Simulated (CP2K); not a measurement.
**Core excitations of 2-mercaptothiophene**

Wanted: line positions and strengths at the C K edge of 2-mercaptothiophene.

Program: CP2K 2026.2. Level of theory: linear-response TDDFT with core-valence separation, all-electron GAPW. Results are calculated unless marked as measured.

## (1) The structure

Bond lengths: S1–C2 1.751 Å, C2–C3 1.377 Å, C3–C4 1.427 Å, C4–C5 1.378 Å, C2–S6 1.708 Å, C5–S6 1.712 Å, S1–H7 1.341 Å, C3–H8 1.083 Å, C4–H9 1.083 Å, C5–H10 1.082 Å. Angles: S1–C2–C3 125.9°, S1–C2–S6 122.1°, C3–C2–S6 112.0°, C2–S1–H7 97.2°, C2–C3–C4 112.1°, C2–C3–H8 123.6°, C4–C3–H8 124.3°, C3–C4–C5 111.9°, C3–C4–H9 124.6°, C5–C4–H9 123.5°, C4–C5–S6 112.0°, C4–C5–H10 127.8°, S6–C5–H10 120.2°, C2–S6–C5 92.0°.

## (2) Relaxing the start structure

The start structure is a rough guess, built from the bonding pattern.

run.inp

```
&GLOBAL
  PROJECT mol
  RUN_TYPE GEO_OPT
  PRINT_LEVEL LOW
  PREFERRED_DIAG_LIBRARY SCALAPACK
&END GLOBAL
&MOTION
  &GEO_OPT
    OPTIMIZER BFGS
    MAX_ITER 60
    MAX_FORCE 6.0E-4
    MAX_DR 6.0E-3
    RMS_DR 3.0E-3
  &END GEO_OPT
&END MOTION
&FORCE_EVAL
  &DFT
    BASIS_SET_FILE_NAME BASIS_MOLOPT_UZH
    POTENTIAL_FILE_NAME POTENTIAL_UZH
    CHARGE 0
    &MGRID
      CUTOFF 320
      REL_CUTOFF 40
    &END MGRID
    &SCF
      EPS_SCF 1.0E-6
      MAX_SCF 60
    &END SCF
    &XC
      &XC_FUNCTIONAL PBE
      &END XC_FUNCTIONAL
    &END XC
  &END DFT
  &SUBSYS
    &CELL
      ABC 13 13 13
      PERIODIC XYZ
    &END CELL
    &TOPOLOGY
      &CENTER_COORDINATES
      &END CENTER_COORDINATES
    &END TOPOLOGY
    &COORD
      S     2.688000   -0.076300   -0.126000
      C     0.942600    0.039500   -0.037700
      C     0.058300   -1.014600   -0.102100
      C    -1.298300   -0.584800   -0.000100
      C    -1.395800    0.782300    0.138300
      S     0.140700    1.536200    0.144400
      H     2.950600    1.233400   -0.009200
      H     0.364200   -2.047600   -0.216800
      H    -2.156500   -1.245100   -0.027000
      H    -2.293800    1.377000    0.236200
    &END COORD
    &KIND S
      BASIS_SET TZV2P-MOLOPT-PBE-GTH-q6
      POTENTIAL GTH-PBE-q6
    &END KIND
    &KIND C
      BASIS_SET TZV2P-MOLOPT-PBE-GTH-q4
      POTENTIAL GTH-PBE-q4
    &END KIND
    &KIND H
      BASIS_SET TZV2P-MOLOPT-PBE-GTH-q1
      POTENTIAL GTH-PBE-q1
    &END KIND
  &END SUBSYS
&END FORCE_EVAL
```

The run is started by

```
$ OMP_NUM_THREADS=2 cp2k.psmp -i run.inp -o run.out
```

Numbers of over 12 decimals in the logs are rounded to 6 here.

What it wrote:

```text
 [... set-up and first SCF ...]
    17 DIIS/Diag.  0.32E-06    1.5     0.00000046       -45.5143962510 -1.49E-12
  *** SCF run converged in    17 steps ***
  Electronic density on regular grids:        -32.0000000000        0.0000000000
  Core density on regular grids:               31.9999999971       -0.0000000029
  Total charge density on r-space grids:       -0.0000000029
  Total charge density g-space grids:          -0.0000000029
  Overlap energy of the core charge distribution:               2.10929e-06
[...]
Total charge density on r-space grids:       -0.0000000028
  Total charge density g-space grids:          -0.0000000028
  Overlap energy of the core charge distribution:               1.94893e-06
  Self energy of the core charge distribution:               -107.297950
  Core Hamiltonian energy:                                     29.324903
  Hartree energy:                                              45.295694
  Exchange-correlation energy:                                -12.837697
  Total energy:                                               -45.515047
 ENERGY| Total FORCE_EVAL ( QS ) energy [hartree]            -45.515047
```

Run time: 2.9 min. Hardware: 2 threads of Arm Neoverse V1, shared host; peak memory 1.2 GiB.

The optimisation converged. Bond lengths (Å): S1–C2 1.759, C2–C3 1.381, C2–S6 1.731, C3–C4 1.424, C4–C5 1.374, C5–S6 1.724, S–H 1.350, C–H 1.085 to 1.088.

## (3) C K edge, PBEh(45%), aug-cc-pVDZ

One atom of each bonding pattern is excited: C2 (bonded to C and 2 S), C3 (bonded to 2 C and H), C4 (bonded to 2 C and H) and C5 (bonded to C, S and H).

run.inp

```
&GLOBAL
  PROJECT mol
  RUN_TYPE ENERGY
  PRINT_LEVEL LOW
  PREFERRED_DIAG_LIBRARY SCALAPACK
&END GLOBAL
&FORCE_EVAL
  &DFT
    BASIS_SET_FILE_NAME EMSL_BASIS_SETS
    POTENTIAL_FILE_NAME POTENTIAL
    AUTO_BASIS RI_XAS MEDIUM
    CHARGE 0
    &MGRID
      CUTOFF 300
      REL_CUTOFF 50
      NGRIDS 5
    &END MGRID
    &QS
      METHOD GAPW
    &END QS
    &POISSON
      PERIODIC NONE
      PSOLVER WAVELET
    &END POISSON
    &SCF
      SCF_GUESS ATOMIC
      EPS_SCF 1.0E-07
      MAX_SCF 60
    &END SCF
    &XC
      &XC_FUNCTIONAL
        &HYB_GGA_XC_PBEH
          _BETA 0.45
        &END HYB_GGA_XC_PBEH
      &END XC_FUNCTIONAL
      &HF
        FRACTION 0.45
        &MEMORY
          MAX_MEMORY 4800
        &END MEMORY
      &END HF
    &END XC
    &XAS_TDP
      &DONOR_STATES
        DEFINE_EXCITED BY_INDEX
        ATOM_LIST 2 3 4 5
        STATE_TYPES 1s 1s 1s 1s
        N_SEARCH 14
        LOCALIZE
      &END DONOR_STATES
      TAMM_DANCOFF T
      N_EXCITED 30
      GRID C 150 200
      &KERNEL
        RI_REGION 3
        &XC_FUNCTIONAL
          &HYB_GGA_XC_PBEH
            _BETA 0.45
          &END HYB_GGA_XC_PBEH
        &END XC_FUNCTIONAL
        &EXACT_EXCHANGE
          FRACTION 0.45
        &END EXACT_EXCHANGE
      &END KERNEL
    &END XAS_TDP
    &LOCALIZE
    &END LOCALIZE
  &END DFT
  &SUBSYS
    &CELL
      ABC 14 14 14
      PERIODIC NONE
    &END CELL
    &TOPOLOGY
      &CENTER_COORDINATES
      &END CENTER_COORDINATES
    &END TOPOLOGY
    &COORD
      S     2.705671   -0.095886   -0.129482
      C     0.954988    0.042393   -0.037434
      C     0.059721   -1.007913   -0.099618
      C    -1.294388   -0.577507    0.001554
      C    -1.418034    0.784423    0.138109
      S     0.126711    1.550945    0.144890
      H     2.968855    1.223243   -0.012043
      H     0.362881   -2.046238   -0.214559
      H    -2.146511   -1.253295   -0.027315
      H    -2.319894    1.379834    0.235899
    &END COORD
    &KIND S
      BASIS_SET aug-cc-pVDZ
      POTENTIAL ALL
    &END KIND
    &KIND C
      BASIS_SET aug-cc-pVDZ
      POTENTIAL ALL
    &END KIND
    &KIND H
      BASIS_SET aug-cc-pVDZ
      POTENTIAL ALL
    &END KIND
  &END SUBSYS
&END FORCE_EVAL
```

What it wrote:

```text
[banner, memory and clock lines left out]
 [... set-up lines ...]
 [... banner ...]
 TOTAL NUMBERS AND MAXIMUM NUMBERS
  Total number of            - Atomic kinds:                                   3
                             - Atoms:                                         10
                             - Shell sets:                                    68
                             - Shells:                                        78
                             - Primitive Cartesian functions:                144
                             - Cartesian basis functions:                    194
                             - Spherical basis functions:                    182
  Maximum angular momentum of the orbital basis functions:                     2
 SCF PARAMETERS         Density guess:                                    ATOMIC
                        max_scf:                                              60
                        max_scf_history:                                       0
                        max_diis:                                              4
                        eps_scf:                                        1.00E-07
                        eps_scf_history:                                0.00E+00
                        eps_diis:                                       1.00E-01
                        eps_eigval:                                     1.00E-05
                        level_shift [a.u.]:                             0.000000
                        Mixing method:                           DIRECT_P_MIXING
                        No outer SCF
 Extrapolation method: initial_guess
 Number of electrons:                                                         60
 Number of occupied orbitals:                                                 30
 Number of molecular orbitals:                                                30
 Number of orbital functions:                                                182
 Number of independent orbital functions:                                    182
 SCF WAVEFUNCTION OPTIMIZATION
  Step     Update method      Time    Convergence         Total energy    Change
     1 P_Mix/Diag. 0.40E+00   18.6     0.88810967      -952.6188247622 -9.53E+02
     2 P_Mix/Diag. 0.40E+00    3.8     0.55569630      -951.7062424338  9.13E-01
     3 P_Mix/Diag. 0.40E+00    3.8     0.32633086      -951.2825729961  4.24E-01
     4 P_Mix/Diag. 0.40E+00    3.8     0.19510422      -951.0739542107  2.09E-01
     5 P_Mix/Diag. 0.40E+00    3.8     0.11656171      -950.9656812491  1.08E-01
     6 P_Mix/Diag. 0.40E+00    3.7     0.06960818      -950.9069982506  5.87E-02
     7 DIIS/Diag.  0.27E-02    3.8     0.06398849      -950.8741336756  3.29E-02
     8 DIIS/Diag.  0.41E-03    3.8     0.00201992      -950.8283961287  4.57E-02
     9 DIIS/Diag.  0.83E-03    3.8     0.00360331      -950.8283937940  2.33E-06
    10 DIIS/Diag.  0.14E-03    3.8     0.00039843      -950.8283970281 -3.23E-06
    11 DIIS/Diag.  0.29E-04    3.8     0.00005983      -950.8283971071 -7.90E-08
    12 DIIS/Diag.  0.15E-04    3.7     0.00002482      -950.8283971094 -2.27E-09
    13 DIIS/Diag.  0.75E-05    3.7     0.00000907      -950.8283971098 -3.90E-10
    14 DIIS/Diag.  0.18E-05    3.7     0.00000221      -950.8283971099 -7.54E-11
    15 DIIS/Diag.  0.44E-06    3.8     0.00000075      -950.8283971099 -9.44E-12
    16 DIIS/Diag.  0.45E-06    3.7     0.00000040      -950.8283971099 -1.59E-12
    17 DIIS/Diag.  0.16E-06    3.7     0.00000030      -950.8283971099  9.09E-13
    18 DIIS/Diag.  0.14E-06    3.7     0.00000020      -950.8283971099 -2.27E-13
    19 DIIS/Diag.  0.34E-07    3.8     0.00000002      -950.8283971099  1.14E-13
  *** SCF run converged in    19 steps ***
  Electronic density on regular grids:        -38.6960872223       21.3039127777
  Core density on regular grids:               60.0000000000       -0.0000000000
  Hard and soft densities (Lebedev):         -204.5254556882     -183.2215430683
  Total Rho_soft + Rho1_hard - Rho1_soft      -59.9999998421
  Total charge density (r-space):               0.0000001579
  Total Rho_soft + Rho0_soft (g-space):         0.0000004520
  Overlap energy of the core charge distribution:               7.5414e-06
  Self energy of the core charge distribution:               -465.979867
  Core Hamiltonian energy:                                   -484.234372
  Hartree energy:                                             141.121739
  Exchange-correlation energy:                                -11.115825
  Hartree-Fock Exchange energy:                               -32.485060
  GAPW| Exc from hard and soft atomic rho1:                   -30.576714
  GAPW| local Eh = 1 center integrals:                        -67.558306
  Total energy:                                              -950.828397
  !===========================================================================!
  !                              XAS TDP                                      !
  !    Starting TDDFPT driven X-rays absorption spectroscopy calculations     !
  !===========================================================================!
  # Create and initialize the XAS_TDP environment
 LOCALIZE| The spread relative to a set of orbitals is computed
 LOCALIZE| Orbitals to be localized: Those with index between          1 and       14
 LOCALIZE| Spread defined by the Berry phase operator
 LOCALIZE| Optimal unitary transformation generated by Jacobi algorithm
  XAS_TDP| Reference calculation: Restricted Closed-Shell Kohn-Sham
  XAS_TDP| Tamm-Dancoff Approximation (TDA): On
  XAS_TDP| Transition Dipole Representation: VELOCITY
  XAS_TDP| EPS_PGF_XAS: 1.0E-05 (= EPS_PGF_ORB)
  XAS_TDP| EPS_FILTER: 1.0E-10
  XAS_TDP| Radial Grid(s) Info: Kind,  na,  nr
                                   C, 150, 200
  XAS_TDP| RI Region's Radius:  3.00 Ang
  XAS_TDP| XC Kernel Functional(s) used for the kernel:
 [... set-up lines ...]
  XAS_TDP| Exact Exchange Kernel: Yes
  EXACT_EXCHANGE| Scale: 0.450
  EXACT_EXCHANGE| Potential : Coulomb
  EXACT_EXCHANGE| EPS_SCREENING: 1.0E-08
  XAS_TDP| Overlap matrix occupation:  1.00
  # Localizing core orbitals for better identification
    Spread Functional     sum_in -w_i ln(|z_in|^2)    sum_in w_i(1-|z_in|^2)
                          sum_in w_i(1-|z_in|^2)/n
    Initial Spread (Berry) :                 2.5451099323        2.5389467164
                                             0.1813533369
    Localization by iterative Jacobi rotation
    Localization  for spin   1 converged in   7977 iterations
    Spread Functional     sum_in -w_i ln(|z_in|^2)    sum_in w_i(1-|z_in|^2)
                          sum_in w_i(1-|z_in|^2)/n
    Total Spread (Berry) :                   2.0074927417        2.0041423766
                                             0.1431530269
  # Diagonalize localized MOs wrt the KS matrix in the subspace of each excited
    atom for better donor state identification.
  # Assign the relevant subset of the   14  lowest energy MOs to excited atoms
                    Associated    Associated        Distance to   MO spread (Ang^2)
  Spin  MO index    atom index     atom kind    MO center (Ang)   -w_i ln(|z_ij|^2)
     1         3             2             C          3.171E-05           2.755E-02
     1         4             5             C          3.626E-05           2.756E-02
     1         5             4             C          1.299E-05           2.757E-02
     1         6             3             C          2.009E-05           2.757E-02
  # Integrating the xc kernel on the atomic grids ...
      Excited atom, natoms in RI_REGION:
                 2                    8
                 3                    8
                 4                    8
                 5                    7
  # Computing the RI 3-center Coulomb integrals ...
  # Computing the RI 3-center Exchange integrals for batch    1(/   2) of 2 atoms of kind: C
  # Start of calculations for donor state of type 1s for atom   3 of kind C
    The following localized MO(s) have been associated with the donor state(s)
    based on the overlap with the components of a minimal STO basis:
                                             Spin   MO index     overlap(sum)
                                                1          6          0.97998
    The next best overlap for spin 1 is 0.00000 for MO with index    1
    Mulliken population analysis retricted to the associated MO(s) yields:
                                                  Spin  MO index     charge
                                                     1         6      0.979
    Calculations done:
    First singlet XAS excitation energy (eV):                281.880415
  # Start of calculations for donor state of type 1s for atom   4 of kind C
    The following localized MO(s) have been associated with the donor state(s)
    based on the overlap with the components of a minimal STO basis:
                                             Spin   MO index     overlap(sum)
                                                1          5          0.98237
    The next best overlap for spin 1 is 0.00000 for MO with index    1
    Mulliken population analysis retricted to the associated MO(s) yields:
                                                  Spin  MO index     charge
                                                     1         5      0.981
    Calculations done:
    First singlet XAS excitation energy (eV):                281.787209
  # Computing the RI 3-center Exchange integrals for batch    2(/   2) of 2 atoms of kind: C
  # Start of calculations for donor state of type 1s for atom   2 of kind C
    The following localized MO(s) have been associated with the donor state(s)
    based on the overlap with the components of a minimal STO basis:
                                             Spin   MO index     overlap(sum)
                                                1          3          0.98122
    The next best overlap for spin 1 is 0.00000 for MO with index    1
    Mulliken population analysis retricted to the associated MO(s) yields:
                                                  Spin  MO index     charge
                                                     1         3      0.980
    Calculations done:
    First singlet XAS excitation energy (eV):                282.681439
  # Start of calculations for donor state of type 1s for atom   5 of kind C
    The following localized MO(s) have been associated with the donor state(s)
    based on the overlap with the components of a minimal STO basis:
                                             Spin   MO index     overlap(sum)
                                                1          4          0.98239
    The next best overlap for spin 1 is 0.00000 for MO with index    1
    Mulliken population analysis retricted to the associated MO(s) yields:
                                                  Spin  MO index     charge
                                                     1         4      0.981
    Calculations done:
    First singlet XAS excitation energy (eV):                281.916928
  !===========================================================================!
  !     End of TDDFPT driven X-rays absorption spectroscopy calculations      !
  !===========================================================================!
 ENERGY| Total FORCE_EVAL ( QS ) energy [hartree]           -950.828397
```

Run time: 1.9 min. Hardware: 2 threads; peak memory 2.2 GiB; 3.1 min of CPU time.

182 basis functions. The leading line of an atom is its first one with 35 % of the strongest within 2.5 eV of its lowest line over the strength cut. The first lines with a strength over 0.0015, states within 0.01 eV together:

| atom | energy (eV) | states | strength, one atom |
| --- | --- | --- | --- |
| C2 (bonded to C and 2 S) | 282.68 | 1 | 0.0530 |
|  | 284.56 | 1 | 0.0170 |
|  | 284.99 | 1 | 0.0454 |
|  | 286.20 | 1 | 0.0046 |
|  | 286.86 | 1 | 0.0057 |
|  | 288.13 | 1 | 0.0034 |
|  | 288.33 | 1 | 0.0043 |
| C3 (bonded to 2 C and H) | 281.88 | 1 | 0.0419 |
|  | 283.97 | 1 | 0.0108 |
|  | 284.19 | 1 | 0.0071 |
|  | 284.47 | 1 | 0.0053 |
|  | 285.37 | 1 | 0.0027 |
|  | 286.10 | 1 | 0.0039 |
|  | 286.36 | 1 | 0.0074 |
| C4 (bonded to 2 C and H) | 281.79 | 1 | 0.0471 |
|  | 284.14 | 1 | 0.0094 |
|  | 284.38 | 1 | 0.0093 |
|  | 284.61 | 1 | 0.0058 |
|  | 285.99 | 1 | 0.0031 |
|  | 286.18 | 1 | 0.0018 |
|  | 287.02 | 1 | 0.0021 |
| C5 (bonded to C, S and H) | 281.92 | 1 | 0.0483 |
|  | 284.07 | 1 | 0.0295 |
|  | 284.91 | 1 | 0.0108 |
|  | 285.52 | 1 | 0.0071 |
|  | 285.99 | 1 | 0.0061 |
|  | 286.68 | 1 | 0.0030 |
|  | 287.64 | 1 | 0.0052 |

On this uncorrected scale the thresholds (GW2X ionisation energy less its shift, from the run below) lie at C2 287.8, C3 286.2, C4 286.3 and C5 286.9 eV; lines above them are discretised continuum.

Broadened with Gaussians of full width 0.5 eV, alike atoms added (oscillator strength per eV; rows of zeros left out):

| E (eV) | sum | C2 | C3 | C4 |
| --- | --- | --- | --- | --- |
| 281.25 | 0.005 | 0.000 | 0.001 | 0.004 |
| 281.50 | 0.065 | 0.000 | 0.016 | 0.036 |
| 281.75 | 0.218 | 0.000 | 0.065 | 0.087 |
| 282.00 | 0.205 | 0.001 | 0.067 | 0.054 |
| 282.25 | 0.065 | 0.013 | 0.017 | 0.008 |
| 282.50 | 0.073 | 0.069 | 0.001 | 0.000 |
| 282.75 | 0.094 | 0.094 | 0.000 | 0.000 |
| 283.00 | 0.032 | 0.032 | 0.000 | 0.000 |
| 283.25 | 0.003 | 0.003 | 0.000 | 0.000 |
| 283.50 | 0.004 | 0.000 | 0.002 | 0.000 |
| 283.75 | 0.035 | 0.000 | 0.014 | 0.003 |
| 284.00 | 0.101 | 0.001 | 0.030 | 0.018 |
| 284.25 | 0.109 | 0.011 | 0.027 | 0.032 |
| 284.50 | 0.091 | 0.037 | 0.016 | 0.029 |
| 284.75 | 0.100 | 0.067 | 0.005 | 0.013 |
| 285.00 | 0.114 | 0.089 | 0.003 | 0.003 |
| 285.25 | 0.062 | 0.040 | 0.007 | 0.003 |
| 285.50 | 0.031 | 0.005 | 0.006 | 0.005 |
| 285.75 | 0.028 | 0.001 | 0.005 | 0.007 |
| 286.00 | 0.041 | 0.005 | 0.011 | 0.010 |
| 286.25 | 0.045 | 0.009 | 0.019 | 0.008 |
| 286.50 | 0.033 | 0.008 | 0.013 | 0.005 |
| 286.75 | 0.029 | 0.011 | 0.005 | 0.004 |
| 287.00 | 0.029 | 0.009 | 0.008 | 0.007 |
| 287.25 | 0.035 | 0.005 | 0.017 | 0.010 |
| 287.50 | 0.045 | 0.004 | 0.016 | 0.012 |
| 287.75 | 0.056 | 0.004 | 0.015 | 0.013 |
| 288.00 | 0.059 | 0.009 | 0.021 | 0.013 |
| 288.25 | 0.055 | 0.013 | 0.017 | 0.018 |
| 288.50 | 0.038 | 0.008 | 0.006 | 0.020 |
| 288.75 | 0.023 | 0.003 | 0.002 | 0.012 |
| 289.00 | 0.021 | 0.005 | 0.001 | 0.005 |
| 289.25 | 0.018 | 0.009 | 0.001 | 0.001 |
| 289.50 | 0.021 | 0.012 | 0.001 | 0.004 |
| 289.75 | 0.029 | 0.013 | 0.003 | 0.012 |
| 290.00 | 0.032 | 0.014 | 0.006 | 0.011 |

(Continued in part 2 of 2.)

[Banner, clock and machine lines of the logs are left out without a mark of their own.]

[Logs are printed without paths, hosts, clocks, repeated set-up lines and the standing remarks that a program may print on its own settings, such as how far it seeks lower states.]

[Hosts, paths, dates, database ids (printed as entryN), source tags and the programs' standing remarks are cut or masked in the printed files.]
